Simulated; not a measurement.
Computed results, one entry a study.

**SrLiCO3F (built on the sites of a database entry of RbSrCO3F): from the cell to its phonons**

It takes space group P-6m2 (No. 187, hexagonal). Conventional cell: a = 5.070 Å, b = 5.070 Å, c = 4.483 Å, α = 90.00°, β = 90.00°, γ = 120.00°. Nearest to Li lie 6 O at 2.78 Å. Nearest to Sr lie 2 F at 2.24 Å and 6 O at 2.54 Å. C has 3 O at 1.29 Å nearest. Nearest to O lie 1 C at 1.29 Å and 2 Sr at 2.54 Å. Nearest to F lie 2 Sr at 2.24 Å. Farther neighbours and most contacts between anions are not listed.

```xyz
7
Lattice="5.0696 0.0000 0.0000 -2.5348 4.3904 0.0000 0.0000 0.0000 4.4826" Properties=species:S:1:pos:R:3 pbc="T T T"
Li    0.0000    2.9269    0.0000
Sr    2.5348    1.4635    2.2413
C     0.0000    0.0000    2.2413
O     0.0000    1.2871    2.2413
O    -1.4201    3.7468    2.2413
O     1.4201    3.7468    2.2413
F     2.5348    1.4635    0.0000
```

```yaml
method: DFT LDA, scalar-relativistic, plane waves, PAW
program: unnamed code
settings_of_one_run: cutoff 420 eV, 6×6×4 k-mesh, 2×2×2 q-mesh, fixed occupations
cost: 2 runs, 1.8 min in all on 8 threads of Arm Neoverse V2, shared host (the runs of this entry)
notes: The structure was built from a prototype and need not be the compound’s stable phase. The program’s warnings: phonon interpolation lacks quadrupole term and vibrations at or below zero. The program warns that the interpolation holds no quadrupole term, so branches close to Γ can be off in this crystal. The starting cell was built on a prototype and not taken from a measurement, so the phase need not exist. With the macroscopic field of the longitudinal modes the top of the zone-centre spectrum lies at 1517 cm⁻¹, against 1435 cm⁻¹ without it. The q mesh stands for a supercell only 9.0 Å across, so branches between the solved wavevectors are rough. These are harmonic frequencies at zero temperature: anharmonic shifts, linewidths and thermal expansion are left out.
space_group_within_0p01_a: P-6m2
volume_per_atom: 14.3 Å³
gap_on_the_k_mesh: 3.43 eV
highest_optical_mode_at_the_zone_centre_no_lo_to_term: 1435 cm⁻¹
top_of_the_zone_centre_spectrum_with_the_field: 1517 cm⁻¹
lowest_optical_zone_centre_mode: -280 cm⁻¹
mean_high_frequency_dielectric_constant: 2.40
largest_born_charge_third_of_the_trace: 2.35 e
lowest_mode_on_the_q_mesh_acoustic_modes_at_gamma_apart: -282 cm⁻¹
highest_frequency_on_the_path_or_at_a_solved_wavevector: 1517 cm⁻¹
imaginary_modes_on_the_2x2x2_q_mesh: yes
```

Modes are clearly imaginary (beyond 10i cm⁻¹) at 4 of the 4 irreducible wavevectors, most at q = (0, -0.5, 0) (281.8i cm⁻¹), so this structure is not a minimum of the energy. Without the field, the optical modes at Γ span -280 to 1435 cm⁻¹ (negative means imaginary).

[Logs are printed without paths, hosts, clocks, repeated set-up lines and the standing remarks that a program may print on its own settings, such as how far it seeks lower states.]

[Hosts, paths, dates, database ids (printed as entryN), source tags and the programs' standing remarks are cut or masked in the printed files.]
